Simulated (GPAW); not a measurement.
# Screening of a field by 1T-NiI2 monolayer

Wanted: the out-of-plane polarisability of 1T-NiI2 monolayer.

Method: GPAW, PAW setups; layer in a repeated cell with vacuum, relaxation of atoms and in-plane cell, in the first sound run; inputs show where later runs differ, in GPAW 26.7.0.

## Step 1: The structure

The cell holds 3 atoms: 2 I and 1 Ni. Its edges and angles: a = 3.970 Å, b = 3.970 Å, c = 18.403 Å, α = 90.0°, β = 90.0°, γ = 120.0°. Vacuum lies along c.

## Step 2: Relaxation

The atoms are relaxed first, since the surface dipole, and with it the work function, follows the positions of the outer layers.

File run.py:

```python
import json
import numpy as np
from ase import Atoms
from ase.filters import FrechetCellFilter
from ase.optimize import BFGS
from gpaw import GPAW, PW

slab = Atoms(
    ['I', 'Ni', 'I'],
    positions=[
        [1.98500, 1.14604, 8.00000],
        [0.00000, 0.00000, 9.20171],
        [-0.00000, 2.29208, 10.40342]],
    cell=[[3.97, 0.0, 0.0], [-1.985, 3.43812, 0.0], [0.0, 0.0, 18.4034]],
    pbc=[True, True, True],
    magmoms=[0.0, 2.0, 0.0])

slab.calc = GPAW(mode=PW(600), xc='PBE', kpts={'size': (9, 9, 1), 'gamma': True},
                 occupations={'name': 'fermi-dirac', 'width': 0.05}, nbands='160%',
                 convergence={'density': 1e-05}, maxiter=200,
                 symmetry={'tolerance': 1e-3}, txt='slab.txt')
result = {}
# The in-plane cell is free; stress needs a cell that repeats along all three vectors
path = []
opt = BFGS(FrechetCellFilter(slab, mask=[1, 1, 0, 0, 0, 1]), maxstep=0.2)
opt.attach(lambda: path.append((slab.get_potential_energy(), slab.positions.tolist(), slab.get_forces().tolist())))
result['relaxed'] = bool(opt.run(fmax=0.02, steps=45))
result['path'] = path
result['cell'] = slab.cell.tolist()
print('in-plane lattice', slab.cell.cellpar().round(4)[[0, 1, 5]])
energy = slab.get_potential_energy()
fermi = slab.calc.get_fermi_level()
v = slab.calc.get_electrostatic_potential().mean((0, 1)) - fermi
n = slab.calc.get_pseudo_density().mean((0, 1))
L = slab.cell[2, 2]
z = np.arange(len(v)) * L / len(v)
low, high = slab.positions[:, 2].min(), slab.positions[:, 2].max()
below, above = np.interp([low - 5.8, high + 5.8], z, v)
slopes = [np.interp(x, z, np.gradient(v, z)) for x in (low - 5.8, high + 5.8)]
eps = np.array([[slab.calc.get_eigenvalues(k, s) for k in range(len(slab.calc.get_ibz_k_points()))]
                for s in range(slab.calc.get_number_of_spins())]) - fermi
top, bottom = eps[eps < 0].max(), eps[eps > 0].min()
dipole = slab.get_dipole_moment()[2]
print(f'energy {energy:.4f} eV, Fermi level {fermi:.4f} eV, dipole {dipole:.5f} e A')
print(f'potential 5.8 A off the faces, from the Fermi level: lower {below:.4f} eV, upper {above:.4f} eV')
print(f'slope of the potential there: lower {slopes[0]:.5f}, upper {slopes[1]:.5f} eV/A')
print(f'nearest levels on the mesh: {top:.4f} and {bottom:.4f} eV')
print('magnetic moment', round(slab.get_magnetic_moment(), 3))
result.update(energy=energy, fermi=fermi, dipole=dipole, below=below, above=above, slopes=slopes, edges=[top, bottom],
              z=z.tolist(), v=v.tolist(), n=n.tolist(), positions=slab.positions.tolist(),
              forces=slab.get_forces(apply_constraint=False).tolist(), moments=slab.get_magnetic_moments().tolist())
json.dump(result, open('result.json', 'w'))
```

Launch:

```console
OMP_NUM_THREADS=1 OPENBLAS_NUM_THREADS=1 python run.py
```

The program printed:

```text
Step          Energy          fmax
BFGS:    0       -9.790235        2.903780
BFGS:    1      -10.063413        2.267534
BFGS:    2      -10.503655        0.696376
BFGS:    3      -10.543665        0.340281
BFGS:    4      -10.555611        0.419755
BFGS:    5      -10.567088        0.434129
BFGS:    6      -10.585725        0.357664
BFGS:    7      -10.600206        0.184712
BFGS:    8      -10.606041        0.073689
BFGS:    9      -10.606863        0.009214
in-plane lattice [  3.9699   3.9699 120.    ]
energy -10.6065 eV, Fermi level -1.6484 eV, dipole 0.00041 e A
potential 5.8 A off the faces, from the Fermi level: lower 5.0838 eV, upper 5.0832 eV
slope of the potential there: lower 0.00013, upper 0.00021 eV/A
nearest levels on the mesh: -0.1809 and 0.2484 eV
magnetic moment 1.997
```

The job ended after 20 min (1 thread of Arm Neoverse V1, shared host; peak memory 0.54 GiB).

This step gave:

| Quantity | Value |
| --- | --- |
| dipole along the normal | 4.08e-4 e·Å |
| levels nearest the Fermi level on the mesh | -0.1809, 0.2484 eV from the Fermi level |
| site moments | 0.1983, 1.287, 0.1983 μB |
| sum of the site moments | 1.684 μB |

The electrostatic potential energy of an electron (without an applied field's), less the Fermi level, planar mean by z:

z (Å), electrostatic potential energy of an electron (without an applied field's), less the Fermi level, planar mean (eV) and a bar from the least value:
```
      0.0        5.1 ##############################
      0.5        5.1 ##############################
      1.0        5.1 ##############################
      1.5        5.1 ##############################
      2.0        5.1 ##############################
      2.5        5.1 ##############################
      3.0        5.1 ##############################
      3.5        5.1 ##############################
      4.0        5.1 ##############################
      4.5        5.1 ##############################
      5.0        5.1 ##############################
      5.5        5.0 ##############################
      6.0        4.7 #############################
      6.5        3.3 ###########################
      7.0       -2.1 ###################
      7.5      -14.2 
      8.0      -11.8 ####
      8.5       -3.2 #################
      9.0       -5.2 ##############
      9.5       -4.4 ###############
     10.0       -4.0 ################
     10.5      -13.9 
     11.0      -12.0 ###
     11.5       -0.5 #####################
     12.0        3.7 ############################
     12.5        4.8 ##############################
     13.0        5.0 ##############################
     13.5        5.1 ##############################
     14.0        5.1 ##############################
     14.5        5.1 ##############################
     15.0        5.1 ##############################
     15.5        5.1 ##############################
     16.0        5.1 ##############################
     16.5        5.1 ##############################
     17.0        5.1 ##############################
     17.5        5.1 ##############################
     18.0        5.1 ##############################
```

The pseudo valence density, planar mean oscillates, so the rows of the table below give means over windows of 1 Å about each position, cut where the curve ends. Its maxima inside the range that stand out by 2 % of the span (Å: e/Å³): 7.2: 0.280, 9.3: 1.50, 11.2: 0.280. Its minima: 7.7: 0.142, 10.7: 0.142.

The pseudo valence density, planar mean by z; means over each step:

z (Å), pseudo valence density, planar mean (e/Å³) and a bar:
```
        4       0.00 
        5       0.00 
        6       0.03 #
        7       0.20 ######
        8       0.26 ########
        9       0.99 ##############################
       10       0.42 #############
       11       0.21 ######
       12       0.08 ##
       13       0.01 
       14       0.00 
       15       0.00
```

Site moment by atom:

```tsv
atom	site moment (μB)
I1	0.20
Ni2	1.29
I3	0.20
```

The relaxation lowered the energy of the cell by 0.819 eV (energies extrapolated to zero smearing; the optimiser's log prints free energies). The largest force left on a free atom is 0.0092 eV/Å.

## Step 3: Plane waves, PBE

The work function is the vacuum plateau of the electrostatic potential less the Fermi level; a dipole layer lets the two faces have plateaus of their own.

This step: GPAW, PAW setups; slab in vacuum (GPAW 26.7.0).

The cell differs from the one that the last finished run ended in (c 18.403 → 19.033 Å).

Edit run.py of step 2 so:

```diff
@@ -3,4 +3,2 @@
 from ase import Atoms
-from ase.filters import FrechetCellFilter
-from ase.optimize import BFGS
 from gpaw import GPAW, PW
@@ -10,22 +8,15 @@
     positions=[
-        [1.98500, 1.14604, 8.00000],
-        [0.00000, 0.00000, 9.20171],
-        [-0.00000, 2.29208, 10.40342]],
-    cell=[[3.97, 0.0, 0.0], [-1.985, 3.43812, 0.0], [0.0, 0.0, 18.4034]],
-    pbc=[True, True, True],
+        [1.98494, 1.14601, 8.00000],
+        [0.00000, -0.00000, 9.51644],
+        [-0.00000, 2.29201, 11.03289]],
+    cell=[[3.96988, -0.0, 0.0], [-1.98494, 3.43802, 0.0], [0.0, 0.0, 19.0329]],
+    pbc=[True, True, False],
     magmoms=[0.0, 2.0, 0.0])
 
-slab.calc = GPAW(mode=PW(600), xc='PBE', kpts={'size': (9, 9, 1), 'gamma': True},
+slab.calc = GPAW(mode=PW(400), xc='PBE', kpts={'size': (9, 9, 1), 'gamma': True},
                  occupations={'name': 'fermi-dirac', 'width': 0.05}, nbands='160%',
                  convergence={'density': 1e-05}, maxiter=200,
+                 poissonsolver={'dipolelayer': 'xy'},
                  symmetry={'tolerance': 1e-3}, txt='slab.txt')
 result = {}
-# The in-plane cell is free; stress needs a cell that repeats along all three vectors
-path = []
-opt = BFGS(FrechetCellFilter(slab, mask=[1, 1, 0, 0, 0, 1]), maxstep=0.2)
-opt.attach(lambda: path.append((slab.get_potential_energy(), slab.positions.tolist(), slab.get_forces().tolist())))
-result['relaxed'] = bool(opt.run(fmax=0.02, steps=45))
-result['path'] = path
-result['cell'] = slab.cell.tolist()
-print('in-plane lattice', slab.cell.cellpar().round(4)[[0, 1, 5]])
 energy = slab.get_potential_energy()
```

The program printed:

```text
energy -10.5635 eV, Fermi level -1.7600 eV, dipole 0.00001 e A
potential 5.8 A off the faces, from the Fermi level: lower 5.0808 eV, upper 5.0827 eV
slope of the potential there: lower -0.00005, upper 0.00005 eV/A
nearest levels on the mesh: -0.1812 and 0.2487 eV
magnetic moment 1.997
```

Elapsed: 72 s, on 1 thread; peak memory 0.27 GiB.

This step gave:

```
dipole along the normal                    : 7.91e-6 e·Å
levels nearest the Fermi level on the mesh : -0.1812, 0.2487 eV from the Fermi level
upper work function                        : 5.083 eV
lower work function                        : 5.081 eV
site moments                               : 0.1982, 1.287, 0.1982 μB
upper ionisation energy                    : 5.264 eV
```

Electrostatic potential energy of an electron (without an applied field's), less the Fermi level, planar mean against z:

z (Å), electrostatic potential energy of an electron (without an applied field's), less the Fermi level, planar mean (eV) and a bar from the least value:
```
      0.0        5.1 ##############################
      0.5        5.1 ##############################
      1.0        5.1 ##############################
      1.5        5.1 ##############################
      2.0        5.1 ##############################
      2.5        5.1 ##############################
      3.0        5.1 ##############################
      3.5        5.1 ##############################
      4.0        5.1 ##############################
      4.5        5.1 ##############################
      5.0        5.1 ##############################
      5.5        5.0 ##############################
      6.0        4.9 ##############################
      6.5        4.4 #############################
      7.0        2.0 ##########################
      7.5       -6.3 ##############
      8.0      -16.2 
      8.5       -7.5 ############
      9.0       -3.1 ###################
      9.5       -5.9 ###############
     10.0       -3.2 ##################
     10.5       -6.8 #############
     11.0      -16.3 
     11.5       -7.1 #############
     12.0        1.7 #########################
     12.5        4.3 #############################
     13.0        4.9 ##############################
     13.5        5.0 ##############################
     14.0        5.1 ##############################
     14.5        5.1 ##############################
     15.0        5.1 ##############################
     15.5        5.1 ##############################
     16.0        5.1 ##############################
     16.5        5.1 ##############################
     17.0        5.1 ##############################
     17.5        5.1 ##############################
     18.0        5.1 ##############################
     18.5        5.1 ##############################
```

The pseudo valence density, planar mean by z:

```tsv
z (Å)	pseudo valence density, planar mean (e/Å³)
0.00	-1.7e-6
0.42	-1.7e-6
1.06	1.6e-6
1.48	0
2.11	0
2.54	0
2.96	0
3.60	7.6e-6
4.02	2.5e-5
4.65	1.6e-4
5.08	5.3e-4
5.50	0.00180
6.13	0.0116
6.56	0.0395
7.19	0.196
7.61	0.268
8.04	0.144
8.67	0.338
9.09	0.608
9.73	1.20
10.15	0.360
10.79	0.241
11.21	0.180
11.63	0.266
12.27	0.0709
12.69	0.0215
13.32	0.00333
13.75	9.7e-4
14.17	2.8e-4
14.80	4.6e-5
15.23	1.4e-5
15.86	2.8e-6
16.28	0
16.71	0
17.34	0
17.76	0
18.40	1.7e-6
18.82	1.8e-6
```

The layer is gapped, so the Fermi level lies somewhere inside the gap, set by smearing and numerics, and these work functions are no property of the material; the band edges below the vacuum level are. The potential is flat to 4.7e-5 eV/Å where it is read, so the vacuum is wide enough.

## Step 4: Field on

A uniform field along the normal polarises the slab; the atoms stay fixed, so this is the electronic response alone.

Edit run.py of step 3 so:

```diff
@@ -4,2 +4,3 @@
 from gpaw import GPAW, PW
+from gpaw.external import ConstantElectricField
 
@@ -19,2 +20,3 @@
                  poissonsolver={'dipolelayer': 'xy'},
+                 external=ConstantElectricField(-0.2, [0, 0, 1]),
                  symmetry={'tolerance': 1e-3}, txt='slab.txt')
```

The program printed:

```text
energy -10.5711 eV, Fermi level -1.7616 eV, dipole -0.08042 e A
potential 5.8 A off the faces, from the Fermi level: lower 4.5512 eV, upper 5.6176 eV
slope of the potential there: lower -0.00003, upper 0.00007 eV/A
nearest levels on the mesh: -0.1808 and 0.2487 eV
magnetic moment 1.997
```

Wall time 4.5 min (1 thread); peak memory 0.41 GiB.

Numbers from this step:

- dipole along the normal: -0.08042 e·Å
- levels nearest the Fermi level on the mesh: -0.1808, 0.2487 eV from the Fermi level
- site moments: 0.2019, 1.287, 0.1944 μB
- potential below the slab, the applied field's own ramp left out: 4.551 eV from the Fermi level
- potential above the slab, the applied field's own ramp left out: 5.618 eV from the Fermi level

The electrostatic potential energy of an electron (without an applied field's), less the Fermi level, planar mean by z:

z (Å), electrostatic potential energy of an electron (without an applied field's), less the Fermi level, planar mean (eV) and a bar from the least value:
```
      0.0        5.1 #############################
      0.5        4.6 #############################
      1.0        4.6 #############################
      1.5        4.6 #############################
      2.0        4.6 #############################
      2.5        4.6 #############################
      3.0        4.6 #############################
      3.5        4.6 #############################
      4.0        4.6 #############################
      4.5        4.5 #############################
      5.0        4.5 #############################
      5.5        4.5 #############################
      6.0        4.4 ############################
      6.5        3.9 ############################
      7.0        1.6 #########################
      7.5       -6.6 #############
      8.0      -16.5 
      8.5       -7.7 ############
      9.0       -3.2 ##################
      9.5       -5.9 ##############
     10.0       -3.2 ##################
     10.5       -6.6 #############
     11.0      -16.0 #
     11.5       -6.7 #############
     12.0        2.2 #########################
     12.5        4.8 #############################
     13.0        5.4 ##############################
     13.5        5.6 ##############################
     14.0        5.6 ##############################
     14.5        5.6 ##############################
     15.0        5.6 ##############################
     15.5        5.6 ##############################
     16.0        5.6 ##############################
     16.5        5.6 ##############################
     17.0        5.6 ##############################
     17.5        5.6 ##############################
     18.0        5.6 ##############################
     18.5        5.6 ##############################
```

The dipole is now -0.0804 e Å, against 7.9e-6 in the run without a field.

## Step 5: In a field

Edit run.py of step 4 so:

```diff
@@ -20,3 +20,3 @@
                  poissonsolver={'dipolelayer': 'xy'},
-                 external=ConstantElectricField(-0.2, [0, 0, 1]),
+                 external=ConstantElectricField(-0.1, [0, 0, 1]),
                  symmetry={'tolerance': 1e-3}, txt='slab.txt')
```

The program printed:

```text
energy -10.5651 eV, Fermi level -1.7603 eV, dipole -0.04020 e A
potential 5.8 A off the faces, from the Fermi level: lower 4.8158 eV, upper 5.3489 eV
slope of the potential there: lower -0.00004, upper 0.00006 eV/A
nearest levels on the mesh: -0.1809 and 0.2488 eV
magnetic moment 1.997
```

The job ended after 4.3 min (1 thread; peak memory 0.41 GiB).

Numbers from this step:

```
dipole along the normal                                         : -0.04020 e·Å
levels nearest the Fermi level on the mesh                      : -0.1809, 0.2488 eV from the Fermi level
site moments                                                    : 0.2001, 1.287, 0.1963 μB
potential below the slab, the applied field's own ramp left out : 4.816 eV from the Fermi level
potential above the slab, the applied field's own ramp left out : 5.349 eV from the Fermi level
```

Electrostatic potential energy of an electron (without an applied field's), less the Fermi level, planar mean against z:

```tsv
z (Å)	electrostatic potential energy of an electron (without an applied field's), less the Fermi level, planar mean (eV)
0.0	5.08
0.5	4.82
1.0	4.82
1.5	4.82
2.0	4.82
2.5	4.82
3.0	4.82
3.5	4.82
4.0	4.82
4.5	4.81
5.0	4.81
5.5	4.78
6.0	4.65
6.5	4.11
7.0	1.79
7.5	-6.44
8.0	-16.3
8.5	-7.61
9.0	-3.13
9.5	-5.94
10.0	-3.19
10.5	-6.74
11.0	-16.1
11.5	-6.92
12.0	1.93
12.5	4.53
13.0	5.16
13.5	5.30
14.0	5.34
14.5	5.35
15.0	5.35
15.5	5.35
16.0	5.35
16.5	5.35
17.0	5.35
17.5	5.35
18.0	5.35
18.5	5.35
```

The dipole is now -0.0402 e Å, against 7.9e-6 in the run without a field.

(Part 1 of 2 ends here.)

[Logs are printed without paths, hosts, clocks, repeated set-up lines and the standing remarks that a program may print on its own settings, such as how far it seeks lower states.]

[Hosts, paths, dates, database ids (printed as entryN), source tags and the programs' standing remarks are cut or masked in the printed files.]
